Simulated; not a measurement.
# 1T-PbI2 under stanene, AA: dipole of the cell against applied field, fitted and tested on a withheld row

System: 1T-PbI2 under stanene, AA, 2 I, 1 Pb and 2 Sn in the cell. Cell as run: a = 4.604, b = 4.604, c = 26.031 Å, angles 90.0, 90.0, 120.0°, 5 atoms. From the study “Stack of 1T-PbI2 under stanene, unshifted in a perpendicular field”.

Method: plane-wave DFT, PBE-D3(BJ), built-in PAW; response to a field along the normal, atoms held. The program's warnings: xc potential rough in thin density. Semilocal functionals give gaps that are too small, and excitons are not included. The field series itself is without spin-orbit coupling.

Computed values, one withheld:

```csv
applied field (V/Å),dipole of the cell (e·Å)
-0.2,-0.1889
-0.1,?
0,0.0065
0.1,0.1043
0.2,0.2023
0.35,0.3495
```

**Question.** What dipole of the cell should the row at applied field = -0.1 V/Å hold? Fit a suitable law to the other rows.

**Law.** In a weak field the induced dipole is proportional to the field, so the points should lie on a straight line whose intercept is the permanent dipole. In symbols, p = c0 + c1 F, with dipole of the cell in e·Å.

**Fit.** Least squares on 5 rows: the means are 0.09 for F and 0.09474 for the value; the sums about the means are Sxx = 0.172 and Sxy = 0.168362. So c1 = Sxy/Sxx = 0.978849 and c0 = 0.09474 − c1 × 0.09 = 0.0066436.

```csv
applied field (V/Å),computed,fit,computed − fit
-0.2,-0.1889,-0.18913,0.00023
0,0.0065,0.00664,-0.00014
0.1,0.1043,0.10453,-0.00023
0.2,0.2023,0.20241,-0.00011
0.35,0.3495,0.34924,0.00026
```

The slope, 0.979 e Å²/V, is the response of the cell; times 14.40 eV Å it is a polarisability volume α of 14.1 Å³. Over the cell's area of 18.36 Å², 4πα/A = 9.65 Å, which in a slab model is d (1 − 1/ε).

**Prediction.** At applied field = -0.1 V/Å the law predicts -0.09124 e·Å. The computed value is -0.0912 e·Å, within one unit of its last digit of the prediction. The row lies between fitted rows, so this is an interpolation. The miss is of the size of the rounding of the printed values.

Wall times in the study that this comes from, which may hold more runs than are used here (PBE-D3(BJ), Sn2PbI2, 5 atoms, k-mesh 12×12×1, cutoff 420 eV), all on 4 threads of Arm Neoverse V1, shared host:

| run | runs | wall time |
| --- | --- | --- |
| SCF, bands and DOS | 2 | 39 to 43 s each |
| SCF and bands | 4 | 31 to 32 s each |

[Logs are printed without paths, hosts, clocks, repeated set-up lines and the standing remarks that a program may print on its own settings, such as how far it seeks lower states.]

[Hosts, paths, dates, database ids (printed as entryN), source tags and the programs' standing remarks are cut or masked in the printed files.]

[Maps of the electrostatic potential energy from the program leave out the sawtooth potential of an applied field or a dipole correction, so their vacuum need not be flat; planar profiles and work functions include it.]
